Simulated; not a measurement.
Records of electronic-structure calculations.

### SnTe2 monolayer (2H): from the cell to its phonons

The cell holds 3 atoms: 1 Sn and 2 Te. Its edges and angles: a = 3.799 Å, b = 3.799 Å, c = 32.409 Å, α = 90.0°, β = 90.0°, γ = 120.0°. Vacuum lies along c.

- method: DFT PBE, scalar-relativistic, plane waves, PAW
- program: unnamed code
- settings of one run: cutoff 420 eV, 12×12×1 k-mesh, 3×3×1 q-mesh, Methfessel-Paxton occupations, smearing width 0.15 eV
- cost: 5 runs, 5.3 min in all on 8 threads of Arm Neoverse V2, shared host (the runs of this entry)
- notes: Values taken over the cell’s volume include its vacuum. The program’s warnings: eigensolver not converged, symmetry narrowed by fft grid and vibrations at or below zero. With no gap, or one that is small against the smearing, the frequencies hang on the k mesh and the smearing, most of all near Kohn anomalies. In a sheet or slab the interpolated bending branch near Γ is rough, since the rotational sum rule isn’t imposed. Spin-orbit coupling is left out, which can matter for the heavy elements here. A phonon run warned that its eigensolver left some bands unconverged in a pass. The starting cell was built on a prototype and not taken from a measurement. These are harmonic frequencies at zero temperature: anharmonic shifts, linewidths and thermal expansion are left out.
- space group after relaxation (within 0.01 Å): P-6m2
- area per atom: 4.17 Å²
- electronic character: no gap on this mesh
- highest optical mode at the zone centre (no LO-TO term): 114 cm⁻¹
- lowest optical zone-centre mode: 52.5 cm⁻¹
- lowest mode on the q mesh (acoustic modes at Γ apart): -36.8 cm⁻¹
- highest frequency on the path or at a solved wavevector: 131 cm⁻¹
- imaginary modes on the 3×3×1 q mesh: yes

Modes are clearly imaginary (beyond 10i cm⁻¹) at 2 of the 3 irreducible wavevectors, most at q = (0.333, 0.333, 0) (36.8i cm⁻¹), so this structure is not a minimum of the energy. The optical modes at Γ span 53 to 114 cm⁻¹.

[Hosts, paths, dates, database ids (printed as entryN), source tags and the programs' standing remarks are cut or masked in the printed files.]
